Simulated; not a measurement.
# HfB2/AlN/NbN: conductance for both polarities, part 6 of 6

Wanted: the change of resistance of HfB2/AlN/NbN with the barrier's polarity. The lower electrode is HfB2 AlB2(0001), the upper one NbN rock salt(111); the barrier is AlN zinc blende(111) (whole bilayers). In the first transport cell, after relaxation, the nearest pair of electrode and barrier is B–N at 1.61 Å, along the normal, at the lower face and Nb–Al at 3.17 Å, at a slant, at the upper one. All share a net of side 3.15 Å, which strains the lower electrode by +0.0 %, the upper one by +0.8 % and the barrier by +1.2 %, against typed lattice constants near PBE's. The first steps treat the bulk electrodes alone.

PBE DFT, plane waves, PAW files (the session's first sound run).

So far, transmission at the Fermi level (a spin, zone mean): step 5 (T(E) of the junction, polarity N face on the lower electrode, gap between the …) 0.00277; step 6 (conductance, polarity N face on the lower electrode, gap between the electrodes …) 9.8e-4; step 8 (the open system: T(E), polarity Al face on the lower electrode, gap between the …) 8.1e-5; step 9 (conductance on a fine mesh, polarity Al face on the lower electrode, gap …) 1.1e-4.

### Step 11. The same cell, other settings: scf.lower_state_search = "off"

This step: PBE DFT, plane waves, PAW files; ballistic transmission by layer matching between semi-infinite leads; changed: scf.lower_state_search = "off".

System of this step: HfB2/AlN/NbN. The cell holds 46 atoms: 16 B, 7 Hf, 11 N, 4 Al and 8 Nb. Cell: a = 3.150 Å, b = 3.150 Å, c = 68.588 Å, α = 90.0°, β = 90.0°, γ = 120.0°. Regions: left electrode, 23 atoms (16 B and 7 Hf); barrier, 8 atoms (4 N and 4 Al); right electrode, 15 atoms (8 Nb and 7 N). Vacuum lies along c.

It is meant to test how the run responds. Where the input is shown as a difference, that is against the step before, not the twin.

File input.yaml:

```yaml
crystal:
  lattice:
    - [3.15, 0.0, 0.0]
    - [-1.575, 2.7279800219, 0.0]
    - [0.0, 0.0, 68.5877624131]
  atoms:
    - { symbol: B, position: [0.33333333, 0.66666667, 0.1020590227] }
    - { symbol: B, position: [0.66666667, 0.33333333, 0.1020590227] }
    - { symbol: Hf, position: [0.0, 0.0, 0.1274664751] }
    - { symbol: B, position: [0.33333333, 0.66666667, 0.1528739276] }
    - { symbol: B, position: [0.66666667, 0.33333333, 0.1528739276] }
    - { symbol: Hf, position: [0.0, 0.0, 0.17828138] }
    - { symbol: B, position: [0.33333333, 0.66666667, 0.2036888324] }
    - { symbol: B, position: [0.66666667, 0.33333333, 0.2036888324] }
    - { symbol: Hf, position: [0.0, 0.0, 0.2290962849] }
    - { symbol: B, position: [0.33333333, 0.66666667, 0.2545037373] }
    - { symbol: B, position: [0.66666667, 0.33333333, 0.2545037373] }
    - { symbol: Hf, position: [0.0, 0.0, 0.2799111897] }
    - { symbol: B, position: [0.33333333, 0.66666667, 0.3053186422] }
    - { symbol: B, position: [0.66666667, 0.33333333, 0.3053186422] }
    - { symbol: Hf, position: [0.0, 0.0, 0.3307260946] }
    - { symbol: B, position: [0.33333333, 0.66666667, 0.356133547] }
    - { symbol: B, position: [0.66666667, 0.33333333, 0.356133547] }
    - { symbol: Hf, position: [0.0, 0.0, 0.3815409995] }
    - { symbol: B, position: [0.33333333, 0.66666667, 0.4069484519] }
    - { symbol: B, position: [0.66666667, 0.33333333, 0.4069484519] }
    - { symbol: Hf, position: [0.0, 0.0, 0.4323559044] }
    - { symbol: B, position: [0.33333333, 0.66666667, 0.4591475842] }
    - { symbol: B, position: [0.66666667, 0.33333333, 0.452477621] }
    - { symbol: "N", position: [0.33333333, 0.66666667, 0.4825993134] }
    - { symbol: Al, position: [0.66666667, 0.33333333, 0.4913218796] }
    - { symbol: "N", position: [0.66666667, 0.33333333, 0.5190241037] }
    - { symbol: Al, position: [0.0, 0.0, 0.5282514087] }
    - { symbol: "N", position: [0.0, 0.0, 0.5559560761] }
    - { symbol: Al, position: [0.33333333, 0.66666667, 0.5651558832] }
    - { symbol: "N", position: [0.33333333, 0.66666667, 0.5928941007] }
    - { symbol: Al, position: [0.66666667, 0.33333333, 0.6029398908] }
    - { symbol: Nb, position: [0.0, 0.0, 0.6408126864] }
    - { symbol: "N", position: [0.33333333, 0.66666667, 0.6581803042] }
    - { symbol: Nb, position: [0.66666667, 0.33333333, 0.6766234329] }
    - { symbol: "N", position: [0.0, 0.0, 0.6950665616] }
    - { symbol: Nb, position: [0.33333333, 0.66666667, 0.7135096903] }
    - { symbol: "N", position: [0.66666667, 0.33333333, 0.731952819] }
    - { symbol: Nb, position: [0.0, 0.0, 0.7503959477] }
    - { symbol: "N", position: [0.33333333, 0.66666667, 0.7688390764] }
    - { symbol: Nb, position: [0.66666667, 0.33333333, 0.7872822051] }
    - { symbol: "N", position: [0.0, 0.0, 0.8057253338] }
    - { symbol: Nb, position: [0.33333333, 0.66666667, 0.8241684625] }
    - { symbol: "N", position: [0.66666667, 0.33333333, 0.8426115912] }
    - { symbol: Nb, position: [0.0, 0.0, 0.8610547199] }
    - { symbol: "N", position: [0.33333333, 0.66666667, 0.8794978486] }
    - { symbol: Nb, position: [0.66666667, 0.33333333, 0.8979409773] }
kpoints:
  mp_grid: { grid: [12, 12, 1] }
scf:
  occupations: { method: fermi_dirac, width: 0.1 }
  max_iter: 150
  lower_state_search: "off"
hamiltonian:
  xc: pbe
output:
  transmission:
    kmesh: [12, 12]
    e_range: [-2.5, 2.5]
    de: 0.1
    leads: [[9, 12], [38, 40]]
  dos: { projected: true, e_range: [-6, 5], de: 0.05 }
  write_potential: true
  write_density: true
  volumetric_format: npy
```

Launch:

```bash
$ dft run input.yaml --threads 4 --pin off --max-ram 12288MiB --backend cpu --events-out ev --progress --plain --runs-dir out
```

Numbers of over 12 decimals in the logs are rounded to 6 here.

The program printed:

```text
[...]
Crystal: 46 atoms, lattice volume = 589.384 Å³
Basis set: ecut = 420 eV, 11401 PW (Γ)
Bands: 247, of which v1, the nominal top of the filled ones, is band 201 counted from 1 (200 counted from 0)
Symmetry: 6 space group operations
[...]
k-points: 19 of 144 (time reversal used)
[...]
SCF iter   1: F=—  HF=-155377.026868 eV  |F-HF|=—  |Δ(HF+E_count)|=         —  Δρ=9.53e-3  dr2=6.16e1  ethr=1.77e-3  ⟨swp⟩=7.5  Hψ=20966  notcnv=0  defer=102
[...]
SCF iter  11: F=-155376.632053 eV  HF=-155376.632053 eV  |F-HF|=3.20e-8  |Δ(HF+E_count)|=   5.72e-8  Δρ=1.81e-6  dr2=5.15e-8  ethr=2.49e-11  ⟨swp⟩=17.2  Hψ=22092  notcnv=0
SCF 1 converged in 11 iterations: F = -155376.632053 eV  dr2 = 5.15e-8
[...]
transmission: 117 of 1140 steps passed
transmission: 229 of 1140 steps passed
[...]
transmission: 1140 of 1140 steps passed
[...]
SCF converged after 11 iterations
Free energy (F): -155376.632053 eV
[...]
Internal energy: -155376.196640 eV  (E = F + TS)
E sigma→0 (E₀):  -155376.414347 eV
Entropy (-TS):   -0.435413 eV (-9.465 meV/atom)
Fermi energy:    13.413908 eV
[...]
--- Band table (eV; the first three rows and the last of 19) ---
  k-point 0: bands = [... 197 lower, 12.9130, 12.9130, 13.3353, 13.3988, 13.3988, 13.4910, 13.5278, 13.5278, ... 42 higher]
  k-point 1: bands = [... 197 lower, 12.8686, 12.9947, 13.0508, 13.1962, 13.2687, 13.3794, 13.5022, 13.5462, ... 42 higher]
  k-point 2: bands = [... 197 lower, 12.7876, 12.8247, 12.8691, 12.9041, 13.1068, 13.2983, 13.4220, 13.5158, ... 42 higher]
  k-point 18: bands = [... 197 lower, 13.1016, 13.1091, 13.4798, 13.6532, 13.6840, 13.7739, 13.7739, 13.9578, ... 42 higher]
--- Transmission ---
  basis      : 73 plane waves across, 60 finite elements along
  points     : 19, standing for a mesh of 12 x 12
[...]
channels       : 3.402778e-1 a spin
[...]
slowest decay  : 0.0993 /Å at (0.2500, 0.1667)
[...]
channels       : 1.680556e0 a spin
[...]
slowest decay  : 0.0006 /Å at (0.2500, 0.1667)
  junction   : crystal 0 to crystal 1, 20.77 to 51.35 Å
    transmission   : 2.772678e-3 a spin
[...]
```

It took 5 min on 4 threads of Arm Neoverse V1, shared host; peak memory 4.9 GiB; 20 min of CPU time.

Numbers from this step:

* free energy: -155376.6321 eV
* transmission at the Fermi level (a spin, zone mean): 0.002773
* channels of the lower lead: 0.3403
* channels of the upper lead: 1.681
* potential step in the lower lead: 81.4 meV
* potential step in the upper lead: 32.9 meV

One spin. The transmission, zone mean by energy, zero at the Fermi level:

energy (eV), transmission, zone mean and a bar:
```
    -2.50     0.0089 #####
    -2.30     0.0014 #
    -2.20     0.0062 ####
    -2.00     0.0050 ###
    -1.80     0.0086 #####
    -1.60     0.0304 #################
    -1.50     0.0048 ###
    -1.30     0.0304 #################
    -1.10     0.0023 #
    -0.80     0.0007 
    -0.60     0.0003 
    -0.40     0.0001 
    -0.10     0.0009 
     0.00     0.0028 ##
     0.10     0.0136 ########
     0.40     0.0007 
     0.60     0.0003 
     0.80     0.0010 #
     1.10     0.0005 
     1.30     0.0006 
     1.50     0.0006 
     1.80     0.0016 #
     2.00     0.0013 #
     2.30     0.0198 ###########
     2.50     0.0524 ##############################
```

One spin. Table of open channels, zone mean by energy, zero at the Fermi level:

| energy (eV) | lower lead | upper lead |
| --- | --- | --- |
| -2.50 | 0.646 | 0.729 |
| -2.30 | 0.729 | 0.812 |
| -2.20 | 0.771 | 0.938 |
| -2.00 | 0.854 | 0.951 |
| -1.80 | 0.812 | 1.08 |
| -1.60 | 0.854 | 1.21 |
| -1.50 | 0.521 | 1.33 |
| -1.30 | 0.604 | 1.42 |
| -1.10 | 0.632 | 1.33 |
| -0.90 | 0.632 | 1.58 |
| -0.80 | 0.632 | 1.54 |
| -0.60 | 0.257 | 1.71 |
| -0.40 | 0.215 | 1.83 |
| -0.30 | 0.257 | 1.88 |
| -0.10 | 0.340 | 1.93 |
| 0.00 | 0.340 | 1.68 |
| 0.10 | 0.340 | 1.85 |
| 0.30 | 0.507 | 1.81 |
| 0.40 | 0.521 | 2.01 |
| 0.60 | 0.604 | 2.14 |
| 0.80 | 0.688 | 2.43 |
| 0.90 | 0.854 | 2.31 |
| 1.10 | 1.03 | 2.64 |
| 1.30 | 1.20 | 2.66 |
| 1.50 | 1.41 | 2.75 |
| 1.60 | 1.66 | 2.81 |
| 1.80 | 1.73 | 2.81 |
| 2.00 | 1.60 | 2.37 |
| 2.20 | 1.75 | 1.95 |
| 2.30 | 1.74 | 1.70 |
| 2.50 | 1.70 | 1.62 |

Transmission over k1 and k2. At 0.0000 eV from the Fermi level; zeros and values more than six decades under the largest are shown at that floor.

log10 of the mean of each cell; the least values stand at a floor. Values, 12 rows by 12 columns:
```
-7.5 -7.5 -7.5 -7.5 -7.5 -7.5 -7.5 -7.5 -2.4 -7.5 -7.5 -2.4
-1.5 -7.5 -7.5 -7.5 -6.6 -7.5 -7.5 -7.5 -1.5 -7.5 -7.5 -7.5
-7.5 -7.5 -7.5 -7.5 -7.5 -7.5 -7.5 -7.5 -7.5 -7.5 -7.5 -7.5
-1.5 -7.5 -6.6 -7.5 -7.5 -3.7 -7.5 -7.5 -6.6 -7.5 -1.5 -2.4
-7.5 -7.5 -7.5 -7.5 -3.7 -3.2 -3.2 -3.7 -7.5 -7.5 -7.5 -7.5
-7.5 -7.5 -7.5 -7.5 -7.5 -3.2 -3.5 -3.2 -7.5 -7.5 -7.5 -7.5
-7.5 -7.5 -7.5 -7.5 -7.5 -3.7 -3.2 -3.2 -3.7 -7.5 -7.5 -7.5
-1.5 -2.4 -1.5 -7.5 -6.6 -7.5 -7.5 -3.7 -7.5 -7.5 -6.6 -7.5
-7.5 -7.5 -7.5 -7.5 -7.5 -7.5 -7.5 -7.5 -7.5 -7.5 -7.5 -7.5
-1.5 -7.5 -7.5 -7.5 -1.5 -7.5 -7.5 -7.5 -6.6 -7.5 -7.5 -7.5
-7.5 -2.4 -7.5 -7.5 -2.4 -7.5 -7.5 -7.5 -7.5 -7.5 -7.5 -7.5
-7.5 -7.5 -1.5 -7.5 -1.5 -7.5 -7.5 -7.5 -1.5 -7.5 -1.5 -7.5
```
Columns: k1 (b1) from -0.5 to 0.417; rows upwards: k2 (b2) from -0.5 to 0.417.

Open channels of the lower lead over k1 and k2. At 0.0000 eV from the Fermi level.

Values, 12 rows by 12 columns:
```
0.00 0.00 0.00 0.00 0.00 0.00 0.00 0.00 1.00 0.00 0.00 1.00
1.00 0.00 0.00 0.00 2.00 0.00 0.00 0.00 1.00 0.00 0.00 0.00
0.00 0.00 0.00 0.00 0.00 0.00 0.00 0.00 0.00 0.00 0.00 0.00
1.00 0.00 2.00 0.00 0.00 2.00 0.00 0.00 2.00 0.00 1.00 1.00
0.00 0.00 0.00 0.00 2.00 1.00 1.00 2.00 0.00 0.00 0.00 0.00
0.00 0.00 0.00 0.00 0.00 1.00 1.00 1.00 0.00 0.00 0.00 0.00
0.00 0.00 0.00 0.00 0.00 2.00 1.00 1.00 2.00 0.00 0.00 0.00
1.00 1.00 1.00 0.00 2.00 0.00 0.00 2.00 0.00 0.00 2.00 0.00
0.00 0.00 0.00 0.00 0.00 0.00 0.00 0.00 0.00 0.00 0.00 0.00
1.00 0.00 0.00 0.00 1.00 0.00 0.00 0.00 2.00 0.00 0.00 0.00
0.00 1.00 0.00 0.00 1.00 0.00 0.00 0.00 0.00 0.00 0.00 0.00
0.00 0.00 1.00 0.00 1.00 0.00 0.00 0.00 1.00 0.00 1.00 0.00
```
Columns: k1 (b1) from -0.5 to 0.417; rows upwards: k2 (b2) from -0.5 to 0.417.

Open channels of the upper lead over k1 and k2. At 0.0000 eV from the Fermi level.

Values, 12 rows by 12 columns:
```
1.00 1.00 2.00 0.00 0.00 2.00 1.00 1.00 1.00 1.00 1.00 1.00
1.00 2.00 1.00 2.00 1.00 2.00 1.00 2.00 1.00 1.00 0.00 1.00
2.00 0.00 2.00 3.00 3.00 3.00 3.00 2.00 0.00 2.00 1.00 1.00
1.00 0.00 1.00 3.00 3.00 3.00 3.00 3.00 1.00 0.00 1.00 1.00
1.00 2.00 2.00 3.00 3.00 4.00 4.00 3.00 3.00 2.00 2.00 1.00
1.00 1.00 1.00 3.00 3.00 4.00 5.00 4.00 3.00 3.00 1.00 1.00
1.00 1.00 2.00 2.00 3.00 3.00 4.00 4.00 3.00 3.00 2.00 2.00
1.00 1.00 1.00 0.00 1.00 3.00 3.00 3.00 3.00 3.00 1.00 0.00
2.00 1.00 1.00 2.00 0.00 2.00 3.00 3.00 3.00 3.00 2.00 0.00
1.00 1.00 0.00 1.00 1.00 2.00 1.00 2.00 1.00 2.00 1.00 2.00
1.00 1.00 1.00 1.00 1.00 1.00 1.00 2.00 0.00 0.00 2.00 1.00
1.00 1.00 1.00 2.00 1.00 1.00 1.00 1.00 1.00 2.00 1.00 1.00
```
Columns: k1 (b1) from -0.5 to 0.417; rows upwards: k2 (b2) from -0.5 to 0.417.

Projected DOS an atom over height of the atomic layer and energy from the Fermi level. Layers: B2 Hf B2 Hf B2 Hf B2 Hf B2 Hf B2 Hf B2 Hf B B N Al N Al N Al N Al Nb N Nb N Nb N Nb N Nb N Nb N Nb N Nb; projections on atoms miss part of the total, and the computed bands can run out at the top of the range; a column is the mean of 3 neighbouring layers, the last of those left over.

Values in states/eV, 22 rows by 13 columns, each cell a mean:
```
0.18 0.52 0.30 0.50 0.26 0.13 0.11 0.24 0.36 0.21 0.31 0.22 0.27
0.25 0.58 0.40 0.58 0.29 0.20 0.19 0.25 0.70 0.47 0.51 0.45 0.58
0.33 0.57 0.37 0.64 0.36 0.22 0.28 0.27 0.77 0.43 0.57 0.44 0.63
0.35 0.59 0.37 0.60 0.35 0.15 0.14 0.12 0.56 0.39 0.46 0.38 0.58
0.34 0.60 0.37 0.60 0.31 0.10 0.14 0.09 0.54 0.46 0.80 0.48 0.60
0.30 0.52 0.34 0.51 0.30 0.06 0.05 0.06 0.93 0.81 1.21 0.81 1.17
0.22 0.49 0.35 0.52 0.25 0.03 0.01 0.05 1.33 0.92 1.39 0.90 1.46
0.13 0.34 0.32 0.43 0.19 0.03 0.00 0.05 1.16 0.66 1.16 0.68 1.39
0.14 0.20 0.14 0.21 0.21 0.05 0.01 0.05 0.87 0.48 0.83 0.49 1.01
0.21 0.16 0.09 0.19 0.37 0.09 0.02 0.11 0.81 0.41 0.68 0.39 0.80
0.50 0.15 0.07 0.10 0.07 0.02 0.01 0.08 0.61 0.36 0.50 0.36 0.82
0.28 0.21 0.13 0.21 0.21 0.08 0.01 0.09 0.49 0.36 0.47 0.37 0.83
0.40 0.31 0.15 0.23 0.33 0.17 0.05 0.31 0.67 0.25 0.38 0.23 0.56
0.26 0.40 0.27 0.39 0.39 0.25 0.08 0.20 0.54 0.22 0.35 0.24 0.48
0.57 0.49 0.33 0.47 0.37 0.20 0.45 0.44 0.38 0.14 0.24 0.15 0.28
0.55 0.59 0.51 0.60 0.51 0.31 1.28 0.56 0.29 0.16 0.18 0.15 0.21
0.41 0.54 0.53 0.49 0.42 0.34 1.08 0.52 0.14 0.09 0.09 0.09 0.10
0.44 0.65 0.71 0.74 0.51 0.49 0.94 0.50 0.09 0.10 0.09 0.09 0.06
0.28 0.39 0.43 0.42 0.38 0.54 0.61 0.44 0.09 0.17 0.17 0.19 0.08
0.25 0.33 0.39 0.34 0.36 0.48 0.35 0.28 0.26 0.46 0.33 0.48 0.30
0.31 0.33 0.38 0.32 0.37 0.50 0.38 0.29 0.54 0.69 0.59 0.67 0.61
0.27 0.20 0.22 0.23 0.40 0.45 0.42 0.47 1.12 1.42 1.24 1.38 1.14
```
Columns: height of the atomic layer (Å) from 8.74 to 60.3 (not evenly spaced); rows upwards: energy from the Fermi level (eV) from -6 to 5.

The energy agrees with the twin's within 2e-6 eV and the result to the printed digits, after as many cycles: the change makes no difference here.

### Step 12. What came out

- conductance, N face on the lower electrode: 1.1e12 S/m²
- conductance, Al face on the lower electrode: 1.1e11 S/m²

**Reading.** The two polarities differ in conductance by a factor of 10, the better conductor being «N face on the lower electrode», a contrast that the error estimates leave in doubt. The polarity here is that of growth: the two cells are two junctions, and whether a field could switch one into the other isn't tested. The distance between the electrodes differs too: it is 12.69 against 12.39 Å. The program's largest error estimate on these conductances is 244 %, from the leads' potential steps, in the run that gave 1.1e12 S/m², so that value may be off by a large factor, and what is derived from it shares the doubt. In 2 of these 2 runs a lead's potential steps by more than 25 meV, which the program flags as too much. No spin-orbit coupling, phonons, disorder or image charges enter; the interfaces are ordered, one cell wide and lattice-matched by strain. Semilocal gaps are too small, which can bring a band edge of the barrier nearer to the Fermi level than it is.

[Logs are printed without paths, hosts, clocks, repeated set-up lines and the standing remarks that a program may print on its own settings, such as how far it seeks lower states.]

[Hosts, paths, dates, database ids (printed as entryN), source tags and the programs' standing remarks are cut or masked in the printed files.]
